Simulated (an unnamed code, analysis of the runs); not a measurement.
# linear Pd chain: one bond drawn out, part 4 of 5

Aim: how does the conductance of a linear Pd chain fall as one bond is opened?

unnamed code; DFT PBE, plane waves, PAW; relaxation of a chain's period (the session's first sound run).

So far, conductance of the junction (G₀): step 4 (transmission, stretch of the bond -0.2 Å, k-mesh 1×1×5) 2.37; step 5 (stretch of the bond 0.3 Å) 1.04; step 7 (stretch of the bond 0.7 Å) 0.811; step 8 (stretch of the bond 1.2 Å, k-mesh 1×1×4) 0.552; step 9 (stretch of the bond 1.8 Å, k-mesh 1×1×4) 0.252.

## 11. Transmission, stretch of the bond 2.5 Å, k-mesh 1×1×4

This step: DFT PBE, plane waves, PAW; transmission of a junction in a chain (unnamed code).

The bond is now opened by 2.5 Å, the other bonds kept.

The cell differs from the one that the last finished run ended in (c 30.815 → 31.515 Å).

input.yaml reads:

```yaml
crystal:
  lattice:
    - [7.5, 0.0, 0.0]
    - [0.0, 7.5, 0.0]
    - [0.0, 0.0, 31.5153795802]
  atoms:
    - { symbol: Pd, position: [0.5, 0.5, 0.0], spin: 0.24 }
    - { symbol: Pd, position: [0.5, 0.5, 0.076722804], spin: 0.24 }
    - { symbol: Pd, position: [0.5, 0.5, 0.153445608], spin: 0.24 }
    - { symbol: Pd, position: [0.5, 0.5, 0.230168413], spin: 0.24 }
    - { symbol: Pd, position: [0.5, 0.5, 0.306891217], spin: 0.24 }
    - { symbol: Pd, position: [0.5, 0.5, 0.383614021], spin: 0.24 }
    - { symbol: Pd, position: [0.5, 0.5, 0.539663175], spin: 0.24 }
    - { symbol: Pd, position: [0.5, 0.5, 0.616385979], spin: 0.24 }
    - { symbol: Pd, position: [0.5, 0.5, 0.693108783], spin: 0.24 }
    - { symbol: Pd, position: [0.5, 0.5, 0.769831587], spin: 0.24 }
    - { symbol: Pd, position: [0.5, 0.5, 0.846554392], spin: 0.24 }
    - { symbol: Pd, position: [0.5, 0.5, 0.923277196], spin: 0.24 }
magnetization:
  spin_polarized: true
kpoints:
  mp_grid: { grid: [1, 1, 4] }
scf:
  occupations: { method: fermi_dirac, width: 0.05 }
hamiltonian:
  xc: pbe
output:
  transmission:
    e_range: [-2, 2]
    de: 0.035
    kmesh: [1, 1]
    reduced_basis: true
    leads: [[11, 0]]
  dos: { projected: true, e_range: [-4, 3] }
  write_potential: true
  write_density: true
  volumetric_format: npy
```

On the command line:

```bash
$ dft run input.yaml --threads 4 --pin off --max-ram 8192MiB --backend cpu --events-out ev --progress --plain --runs-dir out
```

Numbers of over 12 decimals in the logs are rounded to 6 here.

Output:

```text
[...]
Crystal: 12 atoms, lattice volume = 1772.740 Å³
Basis set: ecut = 420 eV, 34633 PW (Γ)
Bands: 132, of which v1, the nominal top of the filled ones, is band 108 counted from 1 (107 counted from 0)
Symmetry: 16 space group operations
[...]
k-points: 3 of 4
[...]
Starting moments: Σ|m| = 2.88 μB on 12 of 12 sites
[...]
filled         : 131.5 meV over the level at which it is neutral
    channels       : 4.000000e0 up, 1.000000e0 down
[...]
junction   : crystal 0 to crystal 0, -0.51 to 28.59 Å
    transmission   : 8.449715e-2 up, 5.874083e-2 down
[...]
conductance    : 1.0144e13 S/m² at 300 K (1.0202e13 on every other energy)
[...]
resistance     : 9.4804e-2 Ω µm² beyond half of each lead's own
[key lines of the parts left out:]
SCF converged after 50 iterations
Magnetization: 3.4682 μB (109.7341 up, 106.2659 down)
Free energy (F): -83643.598439 eV
Fermi energy:    -2.715009 eV
```

The job ended after 48 s (4 threads of AMD EPYC 9R45, shared host; peak memory 4.2 GiB; 3 min of CPU time).

The conductance is 0.0736 G₀, with 4 spin-up and 1 spin-down channels open in the lead. The conductance is 0.29 times that of the last run that gave one. The lead's Hamiltonian steps by 122.4 meV, which the program calls too much for a lead. The largest term of the program's error estimate is 62 %.

## 12. The open system, stretch of the bond 3.3 Å, k-mesh 1×1×4

The bond is now opened by 3.3 Å, the other bonds kept.

The cell differs from the one that the last finished run ended in (c 31.515 → 32.315 Å).

input.yaml, the sections that differ from step 11:

```yaml
crystal:
  lattice:
    - [7.5, 0.0, 0.0]
    - [0.0, 7.5, 0.0]
    - [0.0, 0.0, 32.3153795802]
  atoms:
    - { symbol: Pd, position: [0.5, 0.5, 0.0], spin: 0.24 }
    - { symbol: Pd, position: [0.5, 0.5, 0.074823453], spin: 0.24 }
    - { symbol: Pd, position: [0.5, 0.5, 0.149646907], spin: 0.24 }
    - { symbol: Pd, position: [0.5, 0.5, 0.22447036], spin: 0.24 }
    - { symbol: Pd, position: [0.5, 0.5, 0.299293814], spin: 0.24 }
    - { symbol: Pd, position: [0.5, 0.5, 0.374117267], spin: 0.24 }
    - { symbol: Pd, position: [0.5, 0.5, 0.55105928], spin: 0.24 }
    - { symbol: Pd, position: [0.5, 0.5, 0.625882733], spin: 0.24 }
    - { symbol: Pd, position: [0.5, 0.5, 0.700706186], spin: 0.24 }
    - { symbol: Pd, position: [0.5, 0.5, 0.77552964], spin: 0.24 }
    - { symbol: Pd, position: [0.5, 0.5, 0.850353093], spin: 0.24 }
    - { symbol: Pd, position: [0.5, 0.5, 0.925176547], spin: 0.24 }
# magnetization, kpoints, scf, hamiltonian, output: as in step 11
```

Output:

```text
[...]
Crystal: 12 atoms, lattice volume = 1817.740 Å³
Basis set: ecut = 420 eV, 35539 PW (Γ)
Bands: 132, of which v1, the nominal top of the filled ones, is band 108 counted from 1 (107 counted from 0)
Symmetry: 16 space group operations
[...]
k-points: 3 of 4
[...]
Starting moments: Σ|m| = 2.88 μB on 12 of 12 sites
[...]
filled         : 131.0 meV over the level at which it is neutral
    channels       : 4.000000e0 up, 1.000000e0 down
[...]
junction   : crystal 0 to crystal 0, -0.51 to 29.39 Å
    transmission   : 1.779072e-2 up, 1.188549e-2 down
[...]
conductance    : 2.1096e12 S/m² at 300 K (2.1239e12 on every other energy)
[...]
resistance     : 4.7033e-1 Ω µm² beyond half of each lead's own
[key lines of the parts left out:]
SCF converged after 53 iterations
Magnetization: 3.4870 μB (109.7435 up, 106.2565 down)
Free energy (F): -83643.584846 eV
Fermi energy:    -2.751280 eV
```

It took 52 s on 4 threads; peak memory 4.3 GiB; 3.2 min of CPU time.

Table of transmission by energy, zero at the Fermi level:

```csv
energy (eV),spin up,spin down
-2.000,2.6e-4,2.4e-4
-1.895,3.0e-4,2.7e-4
-1.790,3.3e-4,3.1e-4
-1.685,3.7e-4,3.5e-4
-1.615,3.9e-4,3.8e-4
-1.510,4.2e-4,4.2e-4
-1.405,4.4e-4,4.5e-4
-1.300,4.7e-4,4.6e-4
-1.195,5.1e-4,4.5e-4
-1.090,5.7e-4,4.3e-4
-0.985,6.7e-4,4.0e-4
-0.915,8.1e-4,4.0e-4
-0.810,0.00122,4.0e-4
-0.705,0.00263,4.5e-4
-0.600,0.00504,6.7e-4
-0.495,0.00656,0.00203
-0.390,0.00799,0.00505
-0.285,0.0154,0.00563
-0.215,0.0202,0.00598
-0.110,0.0200,0.00697
-0.005,0.0178,0.0119
0.100,0.0172,0.0216
0.205,0.0185,0.00715
0.310,0.0213,0.0316
0.415,0.0265,0.0341
0.485,0.0306,0.0347
0.590,0.0372,0.0355
0.695,0.0436,0.0369
0.800,0.0492,0.0393
0.905,0.0541,0.0426
1.010,0.0589,0.0468
1.115,0.0641,0.0517
1.185,0.0680,0.0554
1.290,0.0748,0.0615
1.395,0.0830,0.0683
1.500,0.0928,0.0759
1.605,0.104,0.0845
1.710,0.117,0.0940
1.815,0.131,0.105
1.885,0.142,0.113
```

The conductance is 0.0153 G₀, with 4 spin-up and 1 spin-down channels open in the lead. The conductance is 0.21 times that of the last run that gave one. The lead's Hamiltonian steps by 121.9 meV, which the program calls too much for a lead. The largest term of the program's error estimate is 64 %.

## 13. Transmission between the leads, stretch of the bond 4.2 Å, k-mesh 1×1×4

The bond is now opened by 4.2 Å, the other bonds kept.

The cell differs from the one that the last finished run ended in (c 32.315 → 33.215 Å).

input.yaml, the sections that differ from step 12:

```yaml
crystal:
  lattice:
    - [7.5, 0.0, 0.0]
    - [0.0, 7.5, 0.0]
    - [0.0, 0.0, 33.2153795802]
  atoms:
    - { symbol: Pd, position: [0.5, 0.5, 0.0], spin: 0.24 }
    - { symbol: Pd, position: [0.5, 0.5, 0.072796046], spin: 0.24 }
    - { symbol: Pd, position: [0.5, 0.5, 0.145592092], spin: 0.24 }
    - { symbol: Pd, position: [0.5, 0.5, 0.218388138], spin: 0.24 }
    - { symbol: Pd, position: [0.5, 0.5, 0.291184184], spin: 0.24 }
    - { symbol: Pd, position: [0.5, 0.5, 0.36398023], spin: 0.24 }
    - { symbol: Pd, position: [0.5, 0.5, 0.563223724], spin: 0.24 }
    - { symbol: Pd, position: [0.5, 0.5, 0.63601977], spin: 0.24 }
    - { symbol: Pd, position: [0.5, 0.5, 0.708815816], spin: 0.24 }
    - { symbol: Pd, position: [0.5, 0.5, 0.781611862], spin: 0.24 }
    - { symbol: Pd, position: [0.5, 0.5, 0.854407908], spin: 0.24 }
    - { symbol: Pd, position: [0.5, 0.5, 0.927203954], spin: 0.24 }
# magnetization, kpoints, scf, hamiltonian, output: as in step 12
```

Output:

```text
[...]
Crystal: 12 atoms, lattice volume = 1868.365 Å³
Basis set: ecut = 420 eV, 36583 PW (Γ)
Bands: 132, of which v1, the nominal top of the filled ones, is band 108 counted from 1 (107 counted from 0)
Symmetry: 16 space group operations
[...]
k-points: 3 of 4
[...]
Starting moments: Σ|m| = 2.88 μB on 12 of 12 sites
[...]
filled         : 130.9 meV over the level at which it is neutral
    channels       : 4.000000e0 up, 1.000000e0 down
[...]
junction   : crystal 0 to crystal 0, -0.51 to 30.29 Å
    transmission   : 2.796884e-3 up, 1.799350e-3 down
[...]
conductance    : 3.2784e11 S/m² at 300 K (3.3024e11 on every other energy)
[...]
resistance     : 3.0466e0 Ω µm² beyond half of each lead's own
[key lines of the parts left out:]
SCF converged after 56 iterations
Magnetization: 3.4913 μB (109.7457 up, 106.2543 down)
Free energy (F): -83643.582583 eV
Fermi energy:    -2.794625 eV
```

Elapsed: 54 s, on 4 threads; peak memory 4.4 GiB; 3.4 min of CPU time.

Table of transmission by energy, zero at the Fermi level:

```csv
energy (eV),spin up,spin down
-2.00,2.0e-5,1.8e-5
-1.90,2.3e-5,2.1e-5
-1.79,2.6e-5,2.4e-5
-1.69,2.9e-5,2.8e-5
-1.58,3.2e-5,3.1e-5
-1.48,3.4e-5,3.5e-5
-1.37,3.6e-5,3.7e-5
-1.23,4.0e-5,3.8e-5
-1.12,4.4e-5,3.6e-5
-1.02,5.1e-5,3.4e-5
-0.92,6.6e-5,3.3e-5
-0.81,9.8e-5,3.3e-5
-0.70,2.3e-4,3.8e-5
-0.60,5.1e-4,6.0e-5
-0.49,7.5e-4,2.3e-4
-0.39,0.00108,6.2e-4
-0.28,0.00232,6.9e-4
-0.18,0.00320,8.3e-4
-0.07,0.00298,0.00116
-0.01,0.00280,0.00180
0.07,0.00274,0.00275
0.17,0.00292,0.00507
0.28,0.00339,0.00490
0.38,0.00421,0.00567
0.48,0.00539,0.00597
0.59,0.00674,0.00624
0.69,0.00812,0.00664
0.80,0.00943,0.00725
0.91,0.0107,0.00807
1.01,0.0120,0.00910
1.11,0.0135,0.0104
1.22,0.0152,0.0118
1.36,0.0182,0.0142
1.47,0.0210,0.0163
1.57,0.0244,0.0188
1.68,0.0285,0.0216
1.78,0.0334,0.0250
1.89,0.0390,0.0290
1.99,0.0456,0.0337
```

The conductance is 0.00238 G₀, with 4 spin-up and 1 spin-down channels open in the lead. The conductance is 0.16 times that of the last run that gave one. The lead's Hamiltonian steps by 121.8 meV, which the program calls too much for a lead. The largest term of the program's error estimate is 83 %.

## 14. The series together

Times are for 4 threads of AMD EPYC 9R45, shared host. The series side by side:

```csv
no.,stretch of the bond (Å),conductance at 300 K (G₀),time,memory (GiB)
1,-0.2,2.375,41 s,3.9
2,0.3,1.035,51 s,3.9
3,0.7,0.8106,41 s,4.0
4,1.2,0.5518,39 s,4.1
5,1.8,0.2519,40 s,4.1
6,2.5,0.07364,48 s,4.2
7,3.3,0.01532,52 s,4.3
8,4.2,0.002380,54 s,4.4
```

The runs together, line spin up. Table of transmission, spin up by energy, zero at the Fermi level:

```csv
energy (eV),-0.2,0.3,1.2,1.8,3.3,4.2
-2.000,2.59,1.94,0.131,0.0214,2.6e-4,2.0e-5
-1.790,2.68,2.16,0.162,0.0266,3.3e-4,2.6e-5
-1.615,2.73,2.28,0.184,0.0305,3.9e-4,3.1e-5
-1.405,2.77,2.34,0.202,0.0338,4.4e-4,3.6e-5
-1.195,4.31,2.67,0.227,0.0383,5.1e-4,4.1e-5
-0.985,4.74,3.24,0.303,0.0515,6.7e-4,5.5e-5
-0.915,4.74,4.04,0.365,0.0625,8.1e-4,6.6e-5
-0.845,4.21,2.99,1.62,1.89,0.0119,4.4e-4
-0.810,3.52,2.99,0.556,0.0950,0.00122,9.8e-5
-0.600,3.57,3.24,1.21,0.272,0.00504,5.1e-4
-0.565,3.59,3.27,1.24,0.285,0.00569,5.9e-4
-0.390,3.78,3.68,0.741,0.209,0.00799,0.00108
-0.355,3.81,3.71,0.649,0.203,0.00959,0.00137
-0.250,3.87,3.06,0.626,0.284,0.0183,0.00278
-0.215,3.85,2.65,0.652,0.310,0.0202,0.00308
-0.005,1.86,1.08,0.619,0.286,0.0178,0.00280
0.205,0.987,0.966,0.585,0.276,0.0185,0.00305
0.415,0.992,0.973,0.666,0.345,0.0265,0.00458
0.590,0.996,0.990,0.753,0.425,0.0372,0.00674
0.800,0.999,0.997,0.808,0.487,0.0492,0.00943
1.010,1.000,0.998,0.828,0.520,0.0589,0.0120
1.185,1.000,0.998,0.839,0.543,0.0680,0.0146
1.395,1.000,0.999,0.856,0.579,0.0830,0.0190
1.605,1.000,0.999,0.879,0.623,0.104,0.0257
1.815,1.000,0.999,0.902,0.671,0.131,0.0352
```

## 15. Fit

This step: exponential fit of the tunnelling conductance (analysis of the runs above).

A straight line through the logarithm tests for exponential decay.

Conductance of the junction against stretch of one bond:

```csv
stretch of one bond (Å),conductance of the junction (G₀)
1.800,0.252
2.500,0.0736
3.300,0.0153
4.200,0.00238
```

Least-squares line through the logarithm of the conductance of the junction (ln values against stretch of one bond). The fit:

```csv
slope,intercept,r.m.s. residual,points
-1.948,2.196,0.06087,4
```

By hand, from the two widest gaps: β = ln(0.0153 / 0.00238) / 0.9 Å = 2.07 per Å. With G ∝ exp(−2κd), κ = 1.034 Å⁻¹, and a flat barrier of ħ²κ²/2m = 3.81 eV·Å² × κ² = 4.08 eV would give it.

[end of part 4 of 5]

[Logs are printed without paths, hosts, clocks, repeated set-up lines and the standing remarks that a program may print on its own settings, such as how far it seeks lower states.]

[Hosts, paths, dates, database ids (printed as entryN), source tags and the programs' standing remarks are cut or masked in the printed files.]
